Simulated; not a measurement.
# Calculated records

```xyz
4
Lattice="4.042 0.000 0.000 -2.021 3.501 0.000 0.000 0.000 21.843" Properties=species:S:1:pos:R:3 subject="H-GeGe-H chair monolayer in a perpendicular field" method="plane-wave DFT, PBE-D3(BJ), built-in PAW (and 4 further levels or steps)" program="unnamed code" settings_of_one_run="cutoff 420 eV, 12×12×1 k-mesh, smearing width 0.05 eV, 1 layers, stack H-GeGe-H chair monolayer, PAW set soft 2" cost="13 runs, 4.5 min in all on 2 threads of AMD EPYC 7B13 (Zen 3), shared host (the runs of this entry)" notes="The program’s warnings: xc potential rough in thin density. Semilocal functionals give gaps that are too small, and excitons are not included. The field series itself is without spin-orbit coupling." gap_without_field="1.11 eV" ionisation_energy_upper_face="4.89 eV" electron_affinity_upper_face="3.78 eV" equivalent_conductor_thickness_atoms_held="3.82 Å" equivalent_conductor_thickness_atoms_relaxed="3.86 Å"
H     2.021    1.167    9.000
Ge    2.021    1.167   10.550
Ge    0.000    2.334   11.292
H     0.000    2.334   12.843
```

```xyz
3
Lattice="3.219 0.000 0.000 -1.609 2.788 0.000 0.000 0.000 21.086" Properties=species:S:1:pos:R:3 subject="2H-VSSe monolayer in a perpendicular field" method="plane-wave DFT, PBE-D3(BJ), built-in PAW (and 1 further level or step)" program="unnamed code" settings_of_one_run="cutoff 420 eV, 18×18×1 k-mesh, smearing width 0.05 eV, collinear spin, 1 layers, stack 2H-VSSe monolayer, PAW set soft 2, starting moments -0.05 0.75 -0 μB" cost="9 runs, 4.4 min in all on 2 threads of AMD EPYC 7B13 (Zen 3), shared host (the runs of this entry)" notes="The run is spin-polarised, with a total moment of 0.92 μB a cell (absolute 1.12). The program’s warnings: xc potential rough in thin density. There is no gap over 0.03 eV, with or without the field. For an open d or f shell that can be the fault of a semilocal functional without a Hubbard term. Spin-orbit coupling is left out." gap_without_field="none" work_function_upper_face="5.77 eV" step_between_the_vacuum_levels="0.418 eV" equivalent_conductor_thickness_atoms_held="5.30 Å"
Se    0.000    1.858    9.000
V     0.000    0.000   10.663
S     0.000    1.858   12.086
```

```xyz
4
Lattice="4.013 0.000 0.000 0.000 4.013 0.000 0.000 0.000 20.413" Properties=species:S:1:pos:R:3 subject="Tetragonal PbO monolayer in a perpendicular field" method="plane-wave DFT, PBE-D3(BJ), built-in PAW (and 2 further levels or steps)" program="unnamed code" settings_of_one_run="cutoff 420 eV, 12×12×1 k-mesh, smearing width 0.02585 eV, 1 layers, stack tetragonal PbO monolayer, PAW set soft 2" cost="11 runs, 4.1 min in all on 2 threads of AMD EPYC 7B13 (Zen 3), shared host (the runs of this entry)" notes="The program’s warnings: xc potential rough in thin density. Semilocal functionals give gaps that are too small, and excitons are not included. Spin-orbit coupling is left out, which matters for the bands of elements this heavy." gap_without_field="2.59 eV" ionisation_energy_upper_face="4.57 eV" electron_affinity_upper_face="1.98 eV" equivalent_conductor_thickness_atoms_held="4.89 Å" equivalent_conductor_thickness_atoms_relaxed="5.12 Å"
Pb    2.006    0.000    9.000
O     0.000    0.000   10.206
O     2.006    2.006   10.206
Pb    0.000    2.006   11.413
```

[Logs are printed without paths, hosts, clocks, repeated set-up lines and the standing remarks that a program may print on its own settings, such as how far it seeks lower states.]

[Hosts, paths, dates, database ids (printed as entryN), source tags and the programs' standing remarks are cut or masked in the printed files.]

[Maps of the electrostatic potential energy from the program leave out the sawtooth potential of an applied field or a dipole correction, so their vacuum need not be flat; planar profiles and work functions include it.]
